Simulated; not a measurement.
**AgCl(001) slab, 2 layers: a soft mode frozen in**

Wanted: the energy along a soft mode of AgCl(001) slab, 2 layers and the structure at the end.

Program: an electronic-structure code. Level of theory: DFT LDA, scalar-relativistic, plane waves, PAW; PAW set soft_1. Results are calculated unless marked as measured.

**1. The starting structure**

The cell holds 4 atoms: 2 Ag and 2 Cl. Cell: a = 3.502 Å, b = 3.502 Å, c = 31.139 Å, α = 90.0°, β = 90.0°, γ = 90.0°. Vacuum lies along c.

**2. The dispersion**

The cell comes from relaxations at this level that are not shown. Stability and thermal properties need the whole zone. Linear response on a 4×4×1 q mesh gives force constants as far as a supercell of that size would.

Contents of input.yaml:

```yaml
crystal:
  lattice:
    - [2.4765125079, 2.4765125079, 0.0]
    - [-2.4765125079, 2.4765125079, 0.0]
    - [0.0, 0.0, 31.138867113]
  atoms:
    - { symbol: Ag, position: [0.0, 0.0, 0.22859081] }
    - { symbol: Ag, position: [0.5, 0.5, 0.2780107932] }
    - { symbol: Cl, position: [0.5, 0.5, 0.1943477876] }
    - { symbol: Cl, position: [0.0, 0.0, 0.3122538156] }
  periodic: [true, true, false]
kpoints:
  mp_grid: { grid: [8, 8, 1] }
hamiltonian:
  xc: lda
  pseudopotentials: { kind: paw, paw: { folder: soft_1 }, xc_functional: pbe }
scf:
  occupations: { method: fixed }
output:
  eigenvalues: true
phonons:
  method: dfpt
  dielectric: false
  qmesh: [4, 4, 1]
  temperatures: { t_max: 1000, t_step: 50 }
  qpath:
    path: [[0.0, 0.0, 0.0], [0.0, 0.5, 0.0], [0.5, 0.5, 0.0], [0.0, 0.0, 0.0]]
    npoints: 10
```

The run is started by

```
> dft run input.yaml --threads 8 --pin off --max-ram 16384MiB --backend cpu --events-out ev --progress --plain --runs-dir out
```

Numbers of over 12 decimals in the logs are rounded to 6 here.

What it wrote:

```text
Warning: crystal.symmetry: narrowed to the stabiliser of the run's FFT grids — unitary ops 16 → 8. A phonons.method: dfpt run fills in the rows of the dynamical matrix that it does not solve by its symmetry operations, which is exact only for operations that map its FFT grids onto themselves: filled in by any other, the frequencies could depend on the order in which like atoms are typed, or, by more than the grids' own error, on where the crystal sits among the grids' points. Excluded: 8 operations. The run can therefore solve more perturbations, solve them on more k-points, or both, and cost more. [rest of the remark cut]
Engine: dft, aarch64-unknown-linux-gnu
Pseudopotentials: kind: paw
Pseudopotential: Ag, paw, valence charge 19, recommended cutoff 420 eV (normal), soft_1/Ag.paw
Pseudopotential: Cl, paw, valence charge 7, recommended cutoff 420 eV (normal), soft_1/Cl.paw
Functional definition: SPW92
  exchange = slater_x
  correlation = pw_c
Crystal: 4 atoms, lattice volume = 381.956 Å³
Basis set: ecut = 420 eV, 7429 PW (Γ), exchange–correlation on 48×48×432 points (8 copies of the dense FFT grid, shifted against one another)
Bands: 32, of which v1, the nominal top of the filled ones, is band 26 counted from 1 (25 counted from 0)
Symmetry: 16 space group operations
k-points: 15 of 64 (irreducible under 8 space group operations)
Non-local potential: Ag, projectors of the file, l = 0: 3, l = 1: 2, l = 2: 2, l = 3: 1
Non-local potential: Cl, projectors of the file, l = 0: 2, l = 1: 2, l = 2: 1
PAW form: soft (Blöchl's): semilocal exchange-correlation on the pseudo side does not see the compensation charge
PAW frozen core: Ag, regenerated for the run's functional, and the local potential with it (the file was generated under x = pbe(κ = 0.804, μ = 0.219515), c = pbe(β = 0.066725))
PAW frozen core: Cl, regenerated for the run's functional, and the local potential with it (the file was generated under x = pbe(κ = 0.804, μ = 0.219515), c = pbe(β = 0.066725))
PAW one-centre angular grid: Ag, 590 points (default); XC on 64 Gauss nodes
PAW one-centre angular grid: Cl, 110 points (default); XC on 64 Gauss nodes
Initial density: superposition of atomic densities (neutral atoms: chi_scale 0, normalization atom)
Initial wavefunctions: pseudopotential atomic-orbital guess
Functional: x = slater, c = lda
SCF iter   1: F=—  HF=-17006.233949 eV  |F-HF|=—  |Δ(HF+E_count)|=         —  Δρ=1.84e-2  dr2=2.29e0  ethr=3.10e-3  ⟨swp⟩=7.3  Hψ=2605  notcnv=0  defer=60
preconditioner: auto → Resta (q_TF=auto, 1.957 Å⁻¹)  ε∞=2.3  [insulator: Δε(μ)=0.967 eV  Ē_g=10.015 eV  n_scr=46 (ndim 8)  ℏωp=11.4 eV  f_vac=0.776  ε∞_Penn≈2.3  vacuum switching on, ρ_ref=7.3e-3 e/Å³]
SCF iter   2: F=—  HF=-17005.666314 eV  |F-HF|=—  |Δ(HF+E_count)|=   5.68e-1  Δρ=8.76e-3  dr2=2.17e-1  ethr=3.10e-3  ⟨swp⟩=4.7  Hψ=1304  notcnv=0  defer=59
SCF iter   3: F=—  HF=-17005.601271 eV  |F-HF|=—  |Δ(HF+E_count)|=   6.50e-2  Δρ=2.70e-3  dr2=2.36e-2  ethr=4.17e-4  ⟨swp⟩=4.3  Hψ=1189  notcnv=0  defer=60
SCF iter   4: F=—  HF=-17005.591809 eV  |F-HF|=—  |Δ(HF+E_count)|=   9.46e-3  Δρ=6.46e-4  dr2=1.06e-3  ethr=4.55e-5  ⟨swp⟩=3.1  Hψ=807  notcnv=0  defer=60
SCF iter   5: F=—  HF=-17005.591537 eV  |F-HF|=—  |Δ(HF+E_count)|=   2.73e-4  Δρ=1.28e-4  dr2=1.03e-4  ethr=2.03e-6  ⟨swp⟩=3.4  Hψ=1144  notcnv=0  defer=60
SCF iter   6: F=—  HF=-17005.591518 eV  |F-HF|=—  |Δ(HF+E_count)|=   1.91e-5  Δρ=4.94e-5  dr2=9.12e-6  ethr=1.98e-7  ⟨swp⟩=2.9  Hψ=917  notcnv=0  defer=60
SCF iter   7: F=—  HF=-17005.591514 eV  |F-HF|=—  |Δ(HF+E_count)|=   3.66e-6  Δρ=1.19e-5  dr2=6.58e-7  ethr=1.75e-8  ⟨swp⟩=3.5  Hψ=1029  notcnv=0  defer=60
SCF iter   8: F=—  HF=-17005.591635 eV  |F-HF|=—  |Δ(HF+E_count)|=   1.21e-4  Δρ=2.96e-6  dr2=4.57e-8  ethr=1.27e-9  ⟨swp⟩=3.1  Hψ=950  notcnv=0  defer=60
SCF iter   9: F=—  HF=-17005.591635 eV  |F-HF|=—  |Δ(HF+E_count)|=   3.69e-8  Δρ=1.05e-6  dr2=3.63e-9  ethr=8.80e-11  ⟨swp⟩=3.3  Hψ=1011  notcnv=0  defer=60
SCF iter  10: F=—  HF=-17005.591635 eV  |F-HF|=—  |Δ(HF+E_count)|=  4.84e-10  Δρ=2.44e-7  dr2=1.85e-10  ethr=6.98e-12  ⟨swp⟩=3.3  Hψ=999  notcnv=0  defer=60
SCF iter  11: F=-17005.591635 eV  HF=-17005.591635 eV  |F-HF|=1.46e-11  |Δ(HF+E_count)|=  1.16e-10  Δρ=1.76e-8  dr2=1.04e-12  ethr=1.00e-12  ⟨swp⟩=29.3  Hψ=5868  notcnv=0
SCF 1 converged in 11 iterations: F = -17005.591635 eV  dr2 = 1.04e-12
  greatest PAW one-centre occupation: 1.001 electrons in one spin orbital (limit 2), on the Ag atom at site 1 (counted from 0), in its partial waves of l = 0
NSCF: frozen V_eff on 15 k-points
NSCF: frozen V_eff on 21 k-points
DFPT response loops at q = (0, 0, 0) (fractional): preconditioner auto → none (the input reference at scf.mixing.eps_inf says where Resta's filter doesn't serve); β = 0.50; Broyden in place of MSR1
NSCF: frozen V_eff on 128 k-points
DFPT response loops at q = (0, 0.25, 0) (fractional): mixed as the last ones told, above
NSCF: frozen V_eff on 68 k-points
DFPT response loops at q = (0, -0.5, 0) (fractional): mixed as the last ones told, above
NSCF: frozen V_eff on 72 k-points
DFPT response loops at q = (0.25, 0.25, 0) (fractional): mixed as the last ones told, above
NSCF: frozen V_eff on 128 k-points
DFPT response loops at q = (0.25, -0.5, 0) (fractional): mixed as the last ones told, above
NSCF: frozen V_eff on 42 k-points
DFPT response loops at q = (-0.5, -0.5, 0) (fractional): mixed as the last ones told, above
SCF converged after 11 iterations
Free energy (F): -17005.591635 eV
Harris-Foulkes:  -17005.591635 eV  (|F-HF|=1.46e-11)
Internal energy: -17005.591635 eV  (E = F + TS)
E sigma→0 (E₀):  -17005.591635 eV
Fermi energy:    -6.833550 eV
--- Per-component energies (eV) ---
  E_band       = -1498.481042
  E_kinetic    = 1242.937304
  E_local      = -132190.629702  (includes V_loc(G=0)·N_el)
  E_nonlocal   = 147.529789
  E_hartree    = 65474.811828
  E_xc         = -526.121127
  E_vxc        = -630.894690  (∫ρ·V_xc dr)
  E_paw        = -8901.008094  (= ΣΔE_a)
  E_vpaw       = -1017.048426  (= ΣTr[D̂ρ^β])
  E_aug_tail   = 0.000938  (compensation charges beyond the density's cutoff)
  E_ewald      = 57745.056830
  E_core_change = 1.830600  (= ΣΔE_core)
  E_smearing   = -0.000000  (= −TS)
  E_closure    = 0.000000  (closes the sum)
  Σ components = -17005.591635   (vs F -17005.591635, Δ=0.00e0)
--- Band table (eV; the first three rows and the last of 15) ---
  k-point 0: bands = [... 22 lower, -8.5960, -7.2037, -7.0934, -7.0934, -5.4491, -3.1140, -0.5680 (-0.5682°), -0.3190 (-0.3241°), ... 2 higher]
  k-point 1: bands = [... 22 lower, -7.8390, -7.4785, -7.2616, -7.1401, -5.1216, -2.5100, -0.2752 (-0.2762°), -0.2239 (-0.2266°), ... 2 higher]
  k-point 2: bands = [... 22 lower, -8.1687, -7.4611, -7.2083, -7.1790, -4.4962, -1.2717, -0.5375 (-0.5375°), 0.2314 (0.2302°), ... 2 higher]
  k-point 14: bands = [... 22 lower, -7.2275, -7.2275, -7.1486, -7.1486, -3.4569, -3.4569, -1.1762, -1.1762, ... 2 higher]
  ° read free of the cell's end (the report's vacuum.weakly_bound_levels)
--- Phonons (Γ-DFPT): 8 representative perturbations + reference (Σ response iterations 38) ---
  ASR residual: 1.436e-5 → 0.000e0 eV/Å²; symmetrization residual: 6.591e-6 eV/Å²
  The last average, over the group as it would stand without the narrowing to the FFT grids, took up to 2.477e-6 eV/Å² of the zone centre's force constants
  ASR residual per site (eV/Å²): 1.18e-5 9.71e-6 1.35e-5 1.44e-5
  Γ frequencies (cm⁻¹): 0.00 0.00 0.00 39.77 39.77 82.06 90.79 90.79 134.94 134.94 194.85 209.60
--- Phonons (arbitrary-q DFPT): 6 irreducible q on the 4×4×1 mesh ---
  q = [0.0000, 0.0000, 0.0000] (star 1, of the zone-centre solve; hermiticity 2.83e-6, symmetrization 5.10e-12, taken by the last average 5.32e-7): -0.00 -0.00 0.00 39.77 39.77 82.06 90.79 90.79 134.94 134.94 194.85 209.60
  q = [0.0000, 0.2500, 0.0000] (star 4, 8 solved perturbations in 416 linear systems a pass and spin channel, the states on 64 of 64 k-point pairs; hermiticity 3.44e-6, symmetrization 4.62e-10, taken by the last average 9.10e-7): -21.21 -20.63 19.68 51.52 58.60 63.21 70.73 109.97 168.09 181.46 201.46 207.97
  q = [0.0000, -0.5000, 0.0000] (star 2, 8 solved perturbations in 236 linear systems a pass and spin channel, the states on 34 of 64 k-point pairs; hermiticity 1.01e-5, symmetrization 6.15e-9, taken by the last average 1.14e-6): -73.40 -73.40 45.60 45.60 52.35 52.35 74.49 74.49 198.02 198.02 212.21 212.21
  q = [0.2500, 0.2500, 0.0000] (star 4, 12 solved perturbations on 36 of 64 k-point pairs; hermiticity 5.35e-6, symmetrization 5.25e-10, taken by the last average 1.13e-6): 29.98 31.90 54.88 59.44 62.61 70.39 138.35 152.54 165.08 168.13 189.57 203.54
  q = [0.2500, -0.5000, 0.0000] (star 4, 8 solved perturbations in 416 linear systems a pass and spin channel, the states on 64 of 64 k-point pairs; hermiticity 5.07e-6, symmetrization 1.37e-8, taken by the last average 8.80e-7): 40.13 40.13 49.20 49.20 67.47 67.47 129.59 129.59 186.25 186.25 202.45 202.45
  q = [-0.5000, -0.5000, 0.0000] (star 1, 8 solved perturbations in 144 linear systems a pass and spin channel, the states on 21 of 64 k-point pairs; hermiticity 5.42e-6, symmetrization 2.28e-9, taken by the last average 2.42e-6): 35.04 35.04 56.69 56.69 64.22 64.22 170.70 170.70 175.47 175.47 195.61 195.61
  sum rule: each row above includes the acoustic sum rule's correction from the zone centre's row sums; it moved no ω² by more than (0.33 cm⁻¹)²
  mesh force constants: q→R imaginary residual 4.36e-18; ASR residual 1.436e-5 → 0.000e0 eV/Å²; symmetrization residual 8.882e-16 eV/Å²
  interpolated dispersion: 31 rows × 12 modes
  density of states and harmonic sums: on the 20×20×1 q-mesh, interpolated from the force constants of a 4×4×1 supercell (no non-analytic term)
  largest difference from the sums on the solved wave vectors: F 1.56e-1 eV, S 1.97e-4 and C_V 4.24e-5 eV/K
  zero-point energy: 0.077753 eV/cell   skipped modes (ω ≤ 0): 35, of them read as no rigid motion or as one in doubt: 32 (4.500e-1 modes/cell left out, lowest -73.40 cm⁻¹)   left out of the sums: 3.81e-2 of the cell's modes: C_V's classical limit lies that fraction below 3 k_B per atom; for a crystal, a wire or a layer, F and S can be off by more, and a phonons.interpolated_qmesh denser along its periods is the remedy for the sampling
```

Elapsed: 6.1 min, on 8 threads of Arm Neoverse V1, shared host; peak memory 2.3 GiB; 46 min of CPU time.

This step gave:

```yaml
gap_on_the_k_mesh: 1.384 eV
sum_rule_residual_before_enforcement: 1.44e-5 eV/Å²
lowest_frequency_on_the_path: -73.40 cm⁻¹
point_group: 4/mmm
highest_frequency_on_the_path_or_at_a_solved_wavevector: 212.3 cm⁻¹
area_per_atom: 3.067 Å²
highest_optical_mode_at_the_zone_centre_no_lo_to_term: 209.6 cm⁻¹
lowest_optical_zone_centre_mode: 39.77 cm⁻¹
lowest_mode_on_the_q_mesh_acoustic_modes_at_gamma_apart: -73.4 cm⁻¹
```

Frequencies (cm⁻¹) solved at each irreducible wavevector; negative means imaginary. Frequencies by wavevector, by row:

| q in reciprocal lattice units | star | mode 1 | mode 2 | mode 3 | mode 4 | mode 10 | mode 11 | mode 12 |
| --- | --- | --- | --- | --- | --- | --- | --- | --- |
| 0 0 0 | 1 | 0 | 0 | 0 | 39.8 | 134.9 | 194.8 | 209.6 |
| 0 0.25 0 | 4 | -21.2 | -20.6 | 19.7 | 51.5 | 181.5 | 201.5 | 208 |
| 0 -0.5 0 | 2 | -73.4 | -73.4 | 45.6 | 45.6 | 198 | 212.2 | 212.2 |
| 0.25 0.25 0 | 4 | 30 | 31.9 | 54.9 | 59.4 | 168.1 | 189.6 | 203.5 |
| 0.25 -0.5 0 | 4 | 40.1 | 40.1 | 49.2 | 49.2 | 186.2 | 202.4 | 202.4 |
| -0.5 -0.5 0 | 1 | 35 | 35 | 56.7 | 56.7 | 175.5 | 195.6 | 195.6 |

Interpolated from a 4×4×1 q mesh, without the LO-TO term. Phonon branches along the path, in cm⁻¹:

| point | branch 1 | branch 2 | branch 3 | branch 4 | branch 9 | branch 10 | branch 11 | branch 12 |
| --- | --- | --- | --- | --- | --- | --- | --- | --- |
| Γ | 0 | 0 | 0 | 40 | 135 | 135 | 195 | 210 |
| halfway | -21 | -21 | 20 | 52 | 168 | 182 | 202 | 208 |
| X | -73 | -73 | 46 | 46 | 198 | 198 | 212 | 212 |
| halfway | 40 | 40 | 49 | 49 | 186 | 186 | 202 | 202 |
| M | 35 | 35 | 57 | 57 | 176 | 176 | 196 | 196 |
| halfway | 30 | 32 | 55 | 59 | 165 | 168 | 190 | 204 |
| Γ | 0 | 0 | 0 | 40 | 135 | 135 | 195 | 210 |

Symmetry leaves 6 wavevectors to solve. The lowest mode among them, the acoustic zeros apart, lies at q = (0, -0.5, 0) and is imaginary, 73.4i cm⁻¹, so the energy falls along it.

**3. The mode frozen in, largest atomic shift 0 Å**

The mode followed lies at q = (0, -0.5, 0) with frequency 73.4i cm⁻¹ and is 2-fold degenerate, the softest among the wavevectors solved. At small amplitude the distorted cell has space group no. 7 by a symmetry search on the positions. The undistorted cell that holds it gives the zero of energy on the same k mesh.

System of this step: AgCl(001) slab, 2 layers. The cell holds 8 atoms: 4 Ag and 4 Cl. Cell: a = 3.502 Å, b = 7.005 Å, c = 31.139 Å, α = 90.0°, β = 90.0°, γ = 90.0°. It derives from AgCl. Vacuum lies along c.

Contents of input.yaml:

```yaml
crystal:
  lattice:
    - [2.4765125079, 2.4765125079, 0.0]
    - [-4.9530250158, 4.9530250158, 0.0]
    - [0.0, 0.0, 31.138867113]
  atoms:
    - { symbol: Ag, position: [0.0, 0.0, 0.22859081] }
    - { symbol: Ag, position: [0.0, 0.5, 0.22859081] }
    - { symbol: Ag, position: [0.5, 0.25, 0.2780107932] }
    - { symbol: Ag, position: [0.5, 0.75, 0.2780107932] }
    - { symbol: Cl, position: [0.5, 0.25, 0.1943477876] }
    - { symbol: Cl, position: [0.5, 0.75, 0.1943477876] }
    - { symbol: Cl, position: [0.0, 0.5, 0.3122538156] }
    - { symbol: Cl, position: [0.0, 0.0, 0.3122538156] }
  periodic: [true, true, false]
kpoints:
  mp_grid: { grid: [6, 4, 1] }
hamiltonian:
  xc: lda
  pseudopotentials: { kind: paw, paw: { folder: soft_1 }, xc_functional: pbe }
scf:
  occupations: { method: gaussian, width: 0.02 }
output:
  forces: true
  stress: true
  eigenvalues: true
```

What it wrote:

```text
[...]
Crystal: 8 atoms, lattice volume = 763.913 Å³
Basis set: ecut = 420 eV, 14877 PW (Γ)
Bands: 63, of which v1, the nominal top of the filled ones, is band 52 counted from 1 (51 counted from 0)
Symmetry: 16 space group operations
[...]
k-points: 12 of 24
[...]
k-point 1: bands = [... 48 lower, -7.2611, -7.1395, -7.1032, -6.8329, -5.1212, -3.7816, -2.5096, -1.8086, ... 7 higher]
  k-point 2: bands = [... 48 lower, -7.2076, -7.2076, -7.1784, -7.1784, -4.4958, -4.4958, -1.2712, -1.2712, ... 7 higher]
  k-point 11: bands = [... 48 lower, -7.2016, -7.2016, -7.2016, -7.2016, -2.4372, -2.4372, -2.4372, -2.4372, ... 7 higher]
  ° read free of the cell's end (the report's vacuum.weakly_bound_levels)
[key lines of the parts left out:]
SCF converged after 9 iterations
Free energy (F): -34011.182199 eV
Fermi energy:    -6.140690 eV
P = ½ c Tr σ = 0.0041 N/m
```

It took 7.1 s on 8 threads; peak memory 2.2 GiB; 53 s of CPU time.

This step gave:

```
energy from the undistorted cell : 0 meV/atom
```

**4. The mode frozen in, largest atomic shift 0.32 Å**

The atoms are moved along the unstable eigenvector, the largest shift by 0.32 Å, with the cell fixed.

input.yaml, the sections that differ from step 3:

```yaml
crystal:
  lattice:
    - [2.4765125079, 2.4765125079, 0.0]
    - [-4.9530250158, 4.9530250158, 0.0]
    - [0.0, 0.0, 31.138867113]
  atoms:
    - { symbol: Ag, position: [-0.0056546411, 0.0, 0.22859081] }
    - { symbol: Ag, position: [0.0056546411, 0.5, 0.22859081] }
    - { symbol: Ag, position: [0.5091161807, 0.25, 0.2780107932] }
    - { symbol: Ag, position: [0.4908838193, 0.75, 0.2780107932] }
    - { symbol: Cl, position: [0.4086319293, 0.25, 0.1943477876] }
    - { symbol: Cl, position: [0.5913680707, 0.75, 0.1943477876] }
    - { symbol: Cl, position: [-0.0566743531, 0.5, 0.3122538156] }
    - { symbol: Cl, position: [0.0566743531, 0.0, 0.3122538156] }
  periodic: [true, true, false]
# kpoints, hamiltonian, scf, output: as in step 3
```

What it wrote:

```text
[...]
Crystal: 8 atoms, lattice volume = 763.913 Å³
Basis set: ecut = 420 eV, 14877 PW (Γ)
Bands: 63, of which v1, the nominal top of the filled ones, is band 52 counted from 1 (51 counted from 0)
Symmetry: 2 space group operations
[...]
k-points: 12 of 24 (time reversal used)
[...]
k-point 2: bands = [... 48 lower, -7.2436, -7.2436, -7.1906, -7.1906, -4.4092, -4.4092, -1.1428 (-1.1428°), -1.1428 (-1.1428°), ... 7 higher]
  k-point 11: bands = [... 48 lower, -7.2036, -7.2036, -7.1726, -7.1726, -2.6152, -2.6152, -2.3911, -2.3911, ... 7 higher]
  ° read free of the cell's end (the report's vacuum.weakly_bound_levels)
  °? not known for the slab's own: over its row's bound_up_to_ev there, or no deeper under its free states than its continued_xc_part_ev in size
[key lines of the parts left out:]
SCF converged after 10 iterations
Free energy (F): -34011.232854 eV
Fermi energy:    -6.095563 eV
P = ½ c Tr σ = 0.7702 N/m
```

It took 8.7 s on 8 threads; peak memory 1.9 GiB.

A gap read on the k-mesh alone can miss the band edges.

This step gave:

- gap on the k-mesh: 1.595 eV
- energy from the undistorted cell: -6.332 meV/atom

The energy, extrapolated to zero smearing, is -6.33 meV/atom against the undistorted cell.

**5. Energy along the mode, all amplitudes (two of the runs are shown above)**

An imaginary frequency means negative curvature, so the energy should fall and then rise again as anharmonic terms take over.

Numbers from this step:

| Item | Value |
| --- | --- |
| depth at the lowest point sampled | 6.332 meV/atom |
| largest atomic shift at that point | 0.32 Å |

The energy from the parent by largest atomic shift:

| largest atomic shift (Å) | energy from the parent (meV/atom) |
| --- | --- |
| 0.000 | 0 |
| 0.040 | -0.2 |
| 0.080 | -0.778 |
| 0.140 | -2.20 |
| 0.220 | -4.52 |
| 0.320 | -6.33 |
| 0.450 | -2.71 |
| 0.600 | 16.4 |

Displacement at unit largest shift by atom:

| atom | x (Å) | y (Å) | z (Å) | size |
| --- | --- | --- | --- | --- |
| Ag1 | -0.044 | -0.044 | 0.000 | 0.062 |
| Ag2 | 0.044 | 0.044 | 0.000 | 0.062 |
| Ag3 | 0.071 | 0.071 | 0.000 | 0.100 |
| Ag4 | -0.071 | -0.071 | 0.000 | 0.100 |
| Cl5 | -0.707 | -0.707 | 0.000 | 1.000 |
| Cl6 | 0.707 | 0.707 | 0.000 | 1.000 |
| Cl7 | -0.439 | -0.439 | 0.000 | 0.621 |
| Cl8 | 0.439 | 0.439 | 0.000 | 0.621 |

The lowest of the steps tried is at 0.32 Å, 6.33 meV/atom below the parent; the bottom of the well need not coincide with a step.

[end of part 1 of 3]

[Logs are printed without paths, hosts, clocks, repeated set-up lines and the standing remarks that a program may print on its own settings, such as how far it seeks lower states.]

[Hosts, paths, dates, database ids (printed as entryN), source tags and the programs' standing remarks are cut or masked in the printed files.]
